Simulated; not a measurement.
# A thicker film of AgBr (001) from two thinner ones

In a field along its normal an insulating film takes a dipole p. Written as a length, p/(ε₀AE), it should grow by 1 − 1/ε for each ångström added.

How it was computed: unnamed code, plane waves with PAW datasets (the program's set soft_2), PBEsol; rocksalt films relaxed at a bulk in-plane lattice constant near the measured one, then held in weak fields of both signs with a dipole correction (A is the cell's area, E the outer field).

| run | distance between the outer atoms (Å) | p/(ε₀AE) (Å) |
| --- | --- | --- |
| 3 units | 5.701 | 7.224 |
| 5 units | 11.322 | 11.964 |
| 8 units | 19.703 | ? |

Q: Estimate the withheld value from the rows shown.

Two rows fix a line: slope = (11.964 − 7.224) / (11.322 − 5.701) = 0.8433, intercept 2.4163. That slope means ε = 1/(1 − 0.8433) = 6.38. At 19.703 it gives 0.8433 × 19.703 + 2.4163 = 19.032 Å, beyond the rows fitted. Rounding of the rows alone allows about ±0.004 Å there; two rows can't show whether the line holds.

The run itself gives 19.073 Å: a miss of +0.041 Å, or 0.2 % of the value. The length is met to within 1 %, though ε is more sensitive than the length: the two thickest films give ε = 6.59.

Caveats: This is the electronic response alone. A unit is one step of the cut along the normal (a plane, a pair of planes or a cell), and the layers relax along it, away from their bulk spacing where the functional's lattice constant differs from the one held.

Wall times in the study that this comes from, which may hold more runs than are used here (PBEsol, AgBr, k-mesh 6×6×1, cutoff 420 eV), all on 4 threads of Arm Neoverse V1, shared host:

| run | atoms | runs | wall time |
| --- | --- | --- | --- |
| relaxation of atoms | 6 | 3 | 14 to 15 s each |
| SCF | 6 | 3 | 5.8 to 6.5 s each |
| relaxation of atoms | 10 | 3 | 32 to 43 s each |
| SCF | 10 | 3 | 14 to 15 s each |
| relaxation of atoms | 16 | 3 | 89 s to 2.3 min each |
| SCF and DOS | 16 | 1 | 38 s |
| SCF | 16 | 2 | 42 to 43 s each |
